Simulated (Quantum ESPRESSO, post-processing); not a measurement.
# 1T-BiTeBr, 1 layer: a series in biaxial strain, part 7 of 7

Wanted: a table for 1T-BiTeBr, 1 layer against biaxial strain, and what can be fitted to it.

Quantum ESPRESSO 7.5; plane-wave DFT, PBE, GBRV ultrasoft pseudopotentials.

So far. Step 9 (Relaxing the ions, 3 %): The relaxation lowers the energy by 7 meV an atom.

### Step 11. Relaxation with pw.x, 4 %

Contents of m8.relax.in:

```
&control
  prefix = 'm8.relax'
  outdir = './out'
  pseudo_dir = './pseudo'
  nstep = 40
  forc_conv_thr = 0.0003
  calculation = 'relax'
  tstress = .true.
/
&system
  ibrav = 0
  nat = 3
  ntyp = 3
  ecutwfc = 50
  ecutrho = 250
  occupations = 'smearing'
  smearing = 'fd'
  degauss = 0.002
/
&electrons
  conv_thr = 1e-09
  mixing_beta = 0.4
  electron_maxstep = 120
  mixing_mode = 'plain'
/
&ions
/
ATOMIC_SPECIES
  Br  79.9040  br_pbe_v1.4.uspp.F.UPF
  Bi  208.9804  bi_pbe_v1.uspp.F.UPF
  Te  127.6000  te_pbe_v1.uspp.F.UPF
CELL_PARAMETERS angstrom
  4.51722222640000 0.00000000000000 0.00000000000000
  -2.25861111320000 3.91202920264000 0.00000000000000
  0.00000000000000 0.00000000000000 18.11082310000000
ATOMIC_POSITIONS crystal
  Br  0.666666666700 0.333333333300 0.399134818900
  Bi  0.000000000000 0.000000000000 0.499599541000
  Te  0.333333333300 0.666666666700 0.596225239300
K_POINTS automatic
  12 12 1 0 0 0
```

The run is started by

```bash
$ OMP_NUM_THREADS=1 mpirun -n 4 pw.x -nk 4 -in m8.relax.in > m8.relax.out
```

The log of the run:

```text
[banner, memory and clock lines left out]
Program PWSCF v.7.5 starts
[...]
Message from routine setup:
[...]
number of electrons       =        28.00
     number of Kohn-Sham states=           18
     kinetic-energy cutoff     =      50.0000  Ry
     charge density cutoff     =     250.0000  Ry
[...]
number of k points=    19  Fermi-Dirac smearing, width (Ry)=  0.0020
[...]
Dense  grid:   144341 G-vectors     FFT dimensions: (  45,  45, 180)
[...]
negative rho (up, down):  4.583E-02 0.000E+00
     Starting wfcs are   17 randomized atomic wfcs +    1 random wfcs
[...]
negative rho (up, down):  4.346E-02 0.000E+00
[...]
estimated scf accuracy    <       0.36386482 Ry
[...]
negative rho (up, down):  4.376E-02 0.000E+00
[...]
estimated scf accuracy    <       0.40274395 Ry
[...]
negative rho (up, down):  4.371E-02 0.000E+00
[...]
estimated scf accuracy    <       0.14393395 Ry
[...]
negative rho (up, down):  4.369E-02 0.000E+00
[...]
estimated scf accuracy    <       0.00673019 Ry
[...]
negative rho (up, down):  4.389E-02 0.000E+00
[...]
estimated scf accuracy    <       0.00071935 Ry
[...]
negative rho (up, down):  4.389E-02 0.000E+00
[...]
estimated scf accuracy    <       0.00025434 Ry
[...]
negative rho (up, down):  4.390E-02 0.000E+00
[...]
estimated scf accuracy    <       0.00003713 Ry
[...]
negative rho (up, down):  4.390E-02 0.000E+00
[...]
estimated scf accuracy    <       0.00001496 Ry
[...]
negative rho (up, down):  4.390E-02 0.000E+00
[...]
estimated scf accuracy    <       0.00000120 Ry
[...]
negative rho (up, down):  4.390E-02 0.000E+00
[...]
estimated scf accuracy    <       0.00000033 Ry
[...]
negative rho (up, down):  4.390E-02 0.000E+00
[...]
estimated scf accuracy    <       0.00000005 Ry
[...]
negative rho (up, down):  4.390E-02 0.000E+00
[...]
estimated scf accuracy    <          4.7E-09 Ry
[...]
negative rho (up, down):  4.390E-02 0.000E+00
[...]
estimated scf accuracy    <          1.1E-09 Ry
[...]
negative rho (up, down):  4.390E-02 0.000E+00
[...]
the Fermi energy is    -1.8982 ev
!    total energy              =    -258.72371350 Ry
     estimated scf accuracy    <          1.3E-10 Ry
     smearing contrib. (-TS)   =      -0.00000000 Ry
     internal energy E=F+TS    =    -258.72371350 Ry
[...]
one-electron contribution =    -561.94357525 Ry
     hartree contribution      =     286.51954140 Ry
     xc contribution           =    -105.01327037 Ry
     ewald contribution        =     121.71359071 Ry
     convergence has been achieved in  14 iterations
     negative rho (up, down):  4.390E-02 0.000E+00
[...]
Total force =     0.022669     Total SCF correction =     0.000032
[...]
negative rho (up, down):  4.390E-02 0.000E+00
[...]
negative rho (up, down):  4.403E-02 0.000E+00
[...]
negative rho (up, down):  4.402E-02 0.000E+00
[...]
estimated scf accuracy    <       0.00001506 Ry
[...]
negative rho (up, down):  4.402E-02 0.000E+00
[...]
estimated scf accuracy    <       0.00004913 Ry
[...]
negative rho (up, down):  4.401E-02 0.000E+00
[...]
estimated scf accuracy    <       0.00000095 Ry
[...]
negative rho (up, down):  4.401E-02 0.000E+00
[...]
estimated scf accuracy    <       0.00000015 Ry
[...]
negative rho (up, down):  4.401E-02 0.000E+00
[...]
estimated scf accuracy    <       0.00000001 Ry
[...]
negative rho (up, down):  4.401E-02 0.000E+00
[...]
estimated scf accuracy    <          1.8E-09 Ry
[...]
negative rho (up, down):  4.401E-02 0.000E+00
[...]
the Fermi energy is    -1.9128 ev
!    total energy              =    -258.72419334 Ry
     estimated scf accuracy    <          1.6E-10 Ry
     smearing contrib. (-TS)   =      -0.00000000 Ry
     internal energy E=F+TS    =    -258.72419334 Ry
[...]
one-electron contribution =    -562.97354757 Ry
     hartree contribution      =     287.03425943 Ry
     xc contribution           =    -105.01867047 Ry
     ewald contribution        =     122.23376527 Ry
     convergence has been achieved in   7 iterations
     negative rho (up, down):  4.401E-02 0.000E+00
[...]
Total force =     0.019739     Total SCF correction =     0.000025
[...]
negative rho (up, down):  4.401E-02 0.000E+00
[...]
WARNING: bfgs curvature condition failed, Theta= 0.922
[...]
negative rho (up, down):  4.406E-02 0.000E+00
[...]
negative rho (up, down):  4.406E-02 0.000E+00
[...]
estimated scf accuracy    <       0.00001598 Ry
[...]
negative rho (up, down):  4.406E-02 0.000E+00
[...]
estimated scf accuracy    <       0.00004528 Ry
[...]
negative rho (up, down):  4.405E-02 0.000E+00
[...]
estimated scf accuracy    <       0.00000134 Ry
[...]
negative rho (up, down):  4.405E-02 0.000E+00
[...]
estimated scf accuracy    <       0.00000019 Ry
[...]
negative rho (up, down):  4.405E-02 0.000E+00
[...]
estimated scf accuracy    <       0.00000002 Ry
[...]
negative rho (up, down):  4.405E-02 0.000E+00
[...]
estimated scf accuracy    <          2.1E-09 Ry
[...]
negative rho (up, down):  4.405E-02 0.000E+00
[...]
estimated scf accuracy    <          1.9E-10 Ry
[...]
negative rho (up, down):  4.405E-02 0.000E+00
[...]
the Fermi energy is    -1.9273 ev
!    total energy              =    -258.72465480 Ry
     estimated scf accuracy    <          2.0E-11 Ry
     smearing contrib. (-TS)   =      -0.00000000 Ry
     internal energy E=F+TS    =    -258.72465480 Ry
[...]
one-electron contribution =    -564.16505715 Ry
     hartree contribution      =     287.63019399 Ry
     xc contribution           =    -105.02473101 Ry
     ewald contribution        =     122.83493937 Ry
     convergence has been achieved in   8 iterations
     negative rho (up, down):  4.405E-02 0.000E+00
[...]
Total force =     0.016769     Total SCF correction =     0.000008
[...]
negative rho (up, down):  4.405E-02 0.000E+00
[...]
negative rho (up, down):  4.405E-02 0.000E+00
[...]
negative rho (up, down):  4.404E-02 0.000E+00
[...]
estimated scf accuracy    <       0.00003080 Ry
[...]
negative rho (up, down):  4.404E-02 0.000E+00
[...]
estimated scf accuracy    <       0.00006709 Ry
[...]
negative rho (up, down):  4.404E-02 0.000E+00
[...]
estimated scf accuracy    <       0.00000375 Ry
[...]
negative rho (up, down):  4.404E-02 0.000E+00
[...]
estimated scf accuracy    <       0.00000125 Ry
[...]
negative rho (up, down):  4.399E-02 0.000E+00
[...]
estimated scf accuracy    <       0.00000010 Ry
[...]
negative rho (up, down):  4.399E-02 0.000E+00
[...]
estimated scf accuracy    <       0.00000002 Ry
[...]
negative rho (up, down):  4.399E-02 0.000E+00
[...]
estimated scf accuracy    <          9.6E-10 Ry
[...]
negative rho (up, down):  4.399E-02 0.000E+00
[...]
estimated scf accuracy    <          9.5E-11 Ry
[...]
negative rho (up, down):  4.399E-02 0.000E+00
[...]
the Fermi energy is    -1.9704 ev
!    total energy              =    -258.72579688 Ry
     estimated scf accuracy    <          1.3E-11 Ry
     smearing contrib. (-TS)   =      -0.00000000 Ry
     internal energy E=F+TS    =    -258.72579688 Ry
[...]
one-electron contribution =    -569.03569909 Ry
     hartree contribution      =     290.06933514 Ry
     xc contribution           =    -105.04835470 Ry
     ewald contribution        =     125.28892178 Ry
     convergence has been achieved in   9 iterations
     negative rho (up, down):  4.399E-02 0.000E+00
[...]
Total force =     0.008546     Total SCF correction =     0.000008
[...]
negative rho (up, down):  4.399E-02 0.000E+00
[...]
negative rho (up, down):  4.404E-02 0.000E+00
[...]
negative rho (up, down):  4.404E-02 0.000E+00
[...]
estimated scf accuracy    <       0.00006152 Ry
[...]
negative rho (up, down):  4.404E-02 0.000E+00
[...]
estimated scf accuracy    <       0.00005855 Ry
[...]
negative rho (up, down):  4.404E-02 0.000E+00
[...]
estimated scf accuracy    <       0.00001815 Ry
[...]
negative rho (up, down):  4.405E-02 0.000E+00
[...]
estimated scf accuracy    <       0.00000167 Ry
[...]
negative rho (up, down):  4.405E-02 0.000E+00
[...]
estimated scf accuracy    <       0.00000010 Ry
[...]
negative rho (up, down):  4.405E-02 0.000E+00
[...]
estimated scf accuracy    <       0.00000001 Ry
[...]
negative rho (up, down):  4.405E-02 0.000E+00
[...]
estimated scf accuracy    <          9.5E-10 Ry
[...]
negative rho (up, down):  4.405E-02 0.000E+00
[...]
estimated scf accuracy    <          1.5E-10 Ry
[...]
negative rho (up, down):  4.405E-02 0.000E+00
[...]
the Fermi energy is    -1.9891 ev
!    total energy              =    -258.72605614 Ry
     estimated scf accuracy    <          2.8E-11 Ry
     smearing contrib. (-TS)   =      -0.00000000 Ry
     internal energy E=F+TS    =    -258.72605614 Ry
[...]
one-electron contribution =    -572.36007990 Ry
     hartree contribution      =     291.73653540 Ry
     xc contribution           =    -105.06364088 Ry
     ewald contribution        =     126.96112924 Ry
     convergence has been achieved in   9 iterations
     negative rho (up, down):  4.405E-02 0.000E+00
[...]
Total force =     0.007644     Total SCF correction =     0.000013
[...]
negative rho (up, down):  4.405E-02 0.000E+00
[...]
negative rho (up, down):  4.409E-02 0.000E+00
[...]
negative rho (up, down):  4.411E-02 0.000E+00
[...]
estimated scf accuracy    <       0.00000506 Ry
[...]
negative rho (up, down):  4.411E-02 0.000E+00
[...]
estimated scf accuracy    <       0.00001064 Ry
[...]
negative rho (up, down):  4.411E-02 0.000E+00
[...]
estimated scf accuracy    <       0.00000064 Ry
[...]
negative rho (up, down):  4.412E-02 0.000E+00
[...]
estimated scf accuracy    <       0.00000006 Ry
[...]
negative rho (up, down):  4.412E-02 0.000E+00
[...]
estimated scf accuracy    <          4.2E-09 Ry
[...]
negative rho (up, down):  4.412E-02 0.000E+00
[...]
estimated scf accuracy    <          5.4E-10 Ry
[...]
negative rho (up, down):  4.412E-02 0.000E+00
[...]
estimated scf accuracy    <          5.0E-11 Ry
[...]
negative rho (up, down):  4.412E-02 0.000E+00
[...]
the Fermi energy is    -1.9855 ev
!    total energy              =    -258.72611127 Ry
     estimated scf accuracy    <          1.1E-11 Ry
     smearing contrib. (-TS)   =      -0.00000000 Ry
     internal energy E=F+TS    =    -258.72611127 Ry
[...]
one-electron contribution =    -572.99509898 Ry
     hartree contribution      =     292.05685939 Ry
     xc contribution           =    -105.06584636 Ry
     ewald contribution        =     127.27797468 Ry
     convergence has been achieved in   8 iterations
     negative rho (up, down):  4.412E-02 0.000E+00
[...]
Total force =     0.006370     Total SCF correction =     0.000006
[...]
negative rho (up, down):  4.412E-02 0.000E+00
[...]
negative rho (up, down):  4.402E-02 0.000E+00
[...]
negative rho (up, down):  4.404E-02 0.000E+00
[...]
estimated scf accuracy    <       0.00001814 Ry
[...]
negative rho (up, down):  4.405E-02 0.000E+00
[...]
estimated scf accuracy    <       0.00006021 Ry
[...]
negative rho (up, down):  4.406E-02 0.000E+00
[...]
estimated scf accuracy    <       0.00000052 Ry
[...]
negative rho (up, down):  4.407E-02 0.000E+00
[...]
estimated scf accuracy    <       0.00000009 Ry
[...]
negative rho (up, down):  4.407E-02 0.000E+00
[...]
estimated scf accuracy    <          5.8E-09 Ry
[...]
negative rho (up, down):  4.407E-02 0.000E+00
[...]
estimated scf accuracy    <          6.7E-10 Ry
[...]
negative rho (up, down):  4.407E-02 0.000E+00
[...]
estimated scf accuracy    <          6.1E-11 Ry
[...]
negative rho (up, down):  4.407E-02 0.000E+00
[...]
the Fermi energy is    -1.9745 ev
!    total energy              =    -258.72617846 Ry
     estimated scf accuracy    <          9.1E-12 Ry
     smearing contrib. (-TS)   =      -0.00000000 Ry
     internal energy E=F+TS    =    -258.72617846 Ry
[...]
one-electron contribution =    -573.55068786 Ry
     hartree contribution      =     292.33918669 Ry
     xc contribution           =    -105.06698879 Ry
     ewald contribution        =     127.55231151 Ry
     convergence has been achieved in   8 iterations
     negative rho (up, down):  4.407E-02 0.000E+00
[...]
Total force =     0.003385     Total SCF correction =     0.000005
[...]
negative rho (up, down):  4.407E-02 0.000E+00
[...]
negative rho (up, down):  4.372E-02 0.000E+00
[...]
negative rho (up, down):  4.374E-02 0.000E+00
[...]
estimated scf accuracy    <       0.00002014 Ry
[...]
negative rho (up, down):  4.375E-02 0.000E+00
[...]
estimated scf accuracy    <       0.00007377 Ry
[...]
negative rho (up, down):  4.375E-02 0.000E+00
[...]
estimated scf accuracy    <       0.00000032 Ry
[...]
negative rho (up, down):  4.377E-02 0.000E+00
[...]
estimated scf accuracy    <       0.00000007 Ry
[...]
negative rho (up, down):  4.377E-02 0.000E+00
[...]
estimated scf accuracy    <          6.2E-09 Ry
[...]
negative rho (up, down):  4.377E-02 0.000E+00
[...]
estimated scf accuracy    <          6.5E-10 Ry
[...]
negative rho (up, down):  4.377E-02 0.000E+00
[...]
estimated scf accuracy    <          6.3E-11 Ry
[...]
negative rho (up, down):  4.377E-02 0.000E+00
[...]
estimated scf accuracy    <          1.2E-11 Ry
[...]
negative rho (up, down):  4.377E-02 0.000E+00
[...]
the Fermi energy is    -1.9619 ev
!    total energy              =    -258.72620200 Ry
     estimated scf accuracy    <          1.5E-12 Ry
     smearing contrib. (-TS)   =      -0.00000000 Ry
     internal energy E=F+TS    =    -258.72620200 Ry
[...]
one-electron contribution =    -573.81270059 Ry
     hartree contribution      =     292.47422478 Ry
     xc contribution           =    -105.06678449 Ry
     ewald contribution        =     127.67905830 Ry
     convergence has been achieved in   9 iterations
     negative rho (up, down):  4.377E-02 0.000E+00
[...]
Total force =     0.000196     Total SCF correction =     0.000006
[...]
negative rho (up, down):  4.377E-02 0.000E+00
[...]
```

It took 4.7 min on 4 MPI ranks of Arm Neoverse V1, shared host; peak memory 0.97 GiB.

Step by step:

```csv
step,energy less that of the first step (eV),largest force (eV/Å)
1,0.0000,0.4679
2,-0.0065,0.3992
3,-0.0128,0.3262
4,-0.0205,0.2427
5,-0.0283,0.1782
6,-0.0319,0.1599
7,-0.0326,0.1337
8,-0.0335,0.0704
9,-0.0339,0.0041
```

The atoms that moved most (Å):

```csv
atom,dx,dy,dz,length
Br1,0.000,0.000,0.090,0.090
Te3,0.000,0.000,-0.086,0.086
```

The relaxed structure:

```
CELL_PARAMETERS angstrom
4.51722 0.00000 0.00000
-2.25861 3.91203 0.00000
0.00000 0.00000 18.11082
ATOMIC_POSITIONS crystal
Br 0.66667 0.33333 0.40412
Bi 0.00000 0.00000 0.49935
Te 0.33333 0.66667 0.59149
```

The relaxation lowers the energy by 11 meV an atom.

This step gave:

* free energy: -3520.1493 eV
* Fermi energy: -1.962 eV

### Step 12. Ground state, 4 %

Contents of m8.scf.in:

```
&control
  prefix = 'm8.scf'
  outdir = './out'
  pseudo_dir = './pseudo'
  calculation = 'scf'
  tprnfor = .true.
  tefield = .true.
  dipfield = .true.
/
&system
  ibrav = 0
  nat = 3
  ntyp = 3
  ecutwfc = 40
  ecutrho = 200
  occupations = 'smearing'
  smearing = 'fd'
  degauss = 0.002
  edir = 3
  emaxpos = 0.97
  eopreg = 0.04
  eamp = 0.0
  nbnd = 18
/
&electrons
  conv_thr = 1e-09
  mixing_beta = 0.4
  electron_maxstep = 120
  mixing_mode = 'plain'
/
ATOMIC_SPECIES
  Br  79.9040  br_pbe_v1.4.uspp.F.UPF
  Bi  208.9804  bi_pbe_v1.uspp.F.UPF
  Te  127.6000  te_pbe_v1.uspp.F.UPF
CELL_PARAMETERS angstrom
  4.51722222640000 0.00000000000000 0.00000000000000
  -2.25861111320000 3.91202920264000 0.00000000000000
  0.00000000000000 0.00000000000000 18.11082310000000
ATOMIC_POSITIONS crystal
  Br  0.666666666700 0.333333333300 0.404123999300
  Bi  0.000000000000 0.000000000000 0.499346104700
  Te  0.333333333300 0.666666666700 0.591489495200
K_POINTS automatic
  12 12 1 0 0 0
```

The run is started by

```bash
$ OMP_NUM_THREADS=1 mpirun -n 4 pw.x -nk 4 -in m8.scf.in > m8.scf.out
```

The log of the run:

```text
[banner, memory and clock lines left out]
Program PWSCF v.7.5 starts
[...]
number of electrons       =        28.00
     number of Kohn-Sham states=           18
     kinetic-energy cutoff     =      40.0000  Ry
     charge density cutoff     =     200.0000  Ry
[...]
number of k points=    74  Fermi-Dirac smearing, width (Ry)=  0.0020
[...]
Dense  grid:   103181 G-vectors     FFT dimensions: (  40,  40, 160)
[...]
negative rho (up, down):  4.745E-02 0.000E+00
[...]
Starting wfcs are   17 randomized atomic wfcs +    1 random wfcs
[...]
negative rho (up, down):  4.499E-02 0.000E+00
[...]
estimated scf accuracy    <       0.39654871 Ry
[...]
negative rho (up, down):  4.536E-02 0.000E+00
[...]
estimated scf accuracy    <       0.90393488 Ry
[...]
negative rho (up, down):  4.537E-02 0.000E+00
[...]
estimated scf accuracy    <       0.20975923 Ry
[...]
negative rho (up, down):  4.534E-02 0.000E+00
[...]
estimated scf accuracy    <       0.00748678 Ry
[...]
negative rho (up, down):  4.554E-02 0.000E+00
[...]
estimated scf accuracy    <       0.00087621 Ry
[...]
negative rho (up, down):  4.555E-02 0.000E+00
[...]
estimated scf accuracy    <       0.00032066 Ry
[...]
negative rho (up, down):  4.556E-02 0.000E+00
[...]
estimated scf accuracy    <       0.00003043 Ry
[...]
negative rho (up, down):  4.556E-02 0.000E+00
[...]
estimated scf accuracy    <       0.00001035 Ry
[...]
negative rho (up, down):  4.556E-02 0.000E+00
[...]
estimated scf accuracy    <       0.00000104 Ry
[...]
negative rho (up, down):  4.556E-02 0.000E+00
[...]
estimated scf accuracy    <       0.00000019 Ry
[...]
negative rho (up, down):  4.556E-02 0.000E+00
[...]
estimated scf accuracy    <       0.00000002 Ry
[...]
negative rho (up, down):  4.556E-02 0.000E+00
[...]
estimated scf accuracy    <          1.9E-09 Ry
[...]
negative rho (up, down):  4.556E-02 0.000E+00
[...]
Total length         32.8555 bohr
[...]
estimated scf accuracy    <          1.3E-09 Ry
[...]
negative rho (up, down):  4.556E-02 0.000E+00
[...]
Computed dipole along edir(3) :
        Dipole                0.1263 Ry au,          0.3211 Debye
        Dipole field          0.0007 Ry au,
        Potential amp.       -0.0483 Ry
        Total length         32.8555 bohr
[...]
the Fermi energy is    -1.9882 ev
!    total energy              =    -258.72463069 Ry
     estimated scf accuracy    <          3.5E-11 Ry
     smearing contrib. (-TS)   =      -0.00000000 Ry
     internal energy E=F+TS    =    -258.72463069 Ry
[...]
one-electron contribution =    -573.79080721 Ry
     hartree contribution      =     292.45343143 Ry
     xc contribution           =    -105.06640604 Ry
     ewald contribution        =     127.67905826 Ry
     electric field correction =       0.00009287 Ry
     convergence has been achieved in  14 iterations
     negative rho (up, down):  4.556E-02 0.000E+00
[...]
Total force =     0.000830     Total SCF correction =     0.000017
[...]
```

Elapsed: 90 s, on 4 MPI ranks; peak memory 0.86 GiB; 6 min of CPU time.

Numbers from this step:

```
free energy                          : -3520.1279 eV
Fermi energy                         : -1.988 eV
dipole along the normal              : 0.06685 e·Å
valence top, on the run's zero       : -2.646 eV
conduction bottom, on the run's zero : -1.336 eV
gap by band count                    : 1.310 eV
```

### Step 13. The series side by side

The series in one table, energies over the lowest:

```csv
biaxial strain,energy (eV),gap along the path (eV),upper vacuum level over the valence top of the mesh (eV),lower vacuum level over that top (eV)
-4 %,0.0623,1.949,5.534,6.452
-3 %,0.0344,1.865,5.609,6.495
-2 %,0.0150,1.784,5.679,6.534
-1 %,0.0037,1.705,5.745,6.568
0 %,0.0000,1.624,5.805,6.6
1 %,0.0036,1.544,5.859,6.626
2 %,0.0140,1.467,5.907,6.645
3 %,0.0309,1.388,5.947,6.657
4 %,0.0539,1.308,5.978,6.663
```

### Step 14. Worked from the printed numbers

A parabola through the energies within ±2 % has E = 36.20 eV × ε² -0.021 eV × ε; for the curvature, over A = 16.338 Å² this is 36.20 × 1/16.338 × 16.02 = 35 N/m.

### Step 15. Summary of results

```yaml
c11_c12: 35 N/m
gap_along_the_path_at_minus_4_and_at_4: 1.95, 1.31 eV
upper_vacuum_level_over_the_valence_top_of_the_mesh_at_minus_4_and_at_4: 5.53, 5.98 eV
lower_vacuum_level_over_that_top_at_minus_4_and_at_4: 6.45, 6.66 eV
```

The series holds 9 members; C11 + C12: 35 N/m (PBE, GBRV ultrasoft). The energy is lowest near zero strain. From -4 % to 4 % the gap along the path falls from 1.95 to 1.31 eV. From -4 % to 4 % the upper vacuum level over the valence top of the mesh rises from 5.53 to 5.98 eV. From -4 % to 4 % the lower vacuum level over that top rises from 6.45 to 6.66 eV. Semilocal gaps are too small; the 1×1 cell can't ripple over many cells under compression as a free sheet would. No spin-orbit coupling.

[Logs are printed without paths, hosts, clocks, repeated set-up lines and the standing remarks that a program may print on its own settings, such as how far it seeks lower states.]

[Hosts, paths, dates, database ids (printed as entryN), source tags and the programs' standing remarks are cut or masked in the printed files.]

[Maps of the electrostatic potential energy from the unnamed code leave out the sawtooth potential of an applied field or a dipole correction, so their vacuum need not be flat; planar profiles and work functions include it.]
